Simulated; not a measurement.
Computed results, one entry a study.

## Twisted fluorographene bilayer, 53.99° (728 atoms): from LDA to hybrid functionals

The cell holds 728 atoms: 364 C and 364 F. Cell: a = 24.802 Å, b = 24.802 Å, c = 25.140 Å, α = 90.0°, β = 90.0°, γ = 120.0°. It derives from CF (fluorographene). fluorographene (a = 2.6 A) under fluorographene (a = 2.6 A), bilayer, commensurate cell of 91 unit cells a layer, twist 53.99 deg; facing atoms 2.66 A apart; 16 A of vacuum; flat layers, displaced by a Gaussian of 0.01 A. Regions: layer 1, 364 atoms (182 C and 182 F); layer 2, 364 atoms (182 C and 182 F). Vacuum lies along c.

| Property | Result |
| --- | --- |
| method | Kohn-Sham DFT, PBE+D4, PAW (set soft_2), plane waves (and 5 further levels or steps) |
| program | unnamed code |
| settings of one run | cutoff 420 eV, 1×1×1 k-mesh, Fermi-Dirac occupations, smearing width 0.025 eV, threads 32, repeats 1×1×1 |
| cost | 6 runs, 5.1 min in all on 1 × NVIDIA GB200 with 32 threads of Arm Neoverse V2, shared host (the runs of this entry) |
| notes | One k-point samples the zone, so gaps and level spacings can miss the band edges. The program’s warnings: xc potential rough in thin density. Between filled and empty levels lie 3.03 eV (at Γ alone); a semilocal functional tends to put such gaps too low. The geometry was built by rule, was displaced at random and isn’t relaxed at this level: its force components are 0.38 eV/Å r.m.s. Beside vacuum, support functions can miss their usual error bounds without a warning. Only the Γ point is sampled, in a cell whose shortest periodic width is 21 Å. |
| free energy per atom | -529.1685 eV/atom |
| r.m.s. force component | 0.3813 eV/Å |
| spacing of highest filled and lowest empty level | 3.034 eV |
| potential in mid-vacuum, over the Fermi level | 6.186 eV |
| wall time of the 6 DFT runs | 5.1 min |

In order of size, the gap is 2.84 eV (LDA), 2.90 eV (PBEsol), 3.03 eV (PBE), 3.48 eV (r2SCAN), 4.77 eV (HSE06, in support functions) and 5.53 eV (PBE0, in support functions). Among the changes of functional, dispersion, potentials or spin set against this reference that can be judged, functional LDA (no dispersion) moves the forces most, by 336 meV/Å r.m.s. (88 %). Left aside here: functional HSE06+D4, support functions (383 meV/Å) and functional PBE0+D4, support functions (377 meV/Å).

[Hosts, paths, dates, database ids (printed as entryN), source tags and the programs' standing remarks are cut or masked in the printed files.]
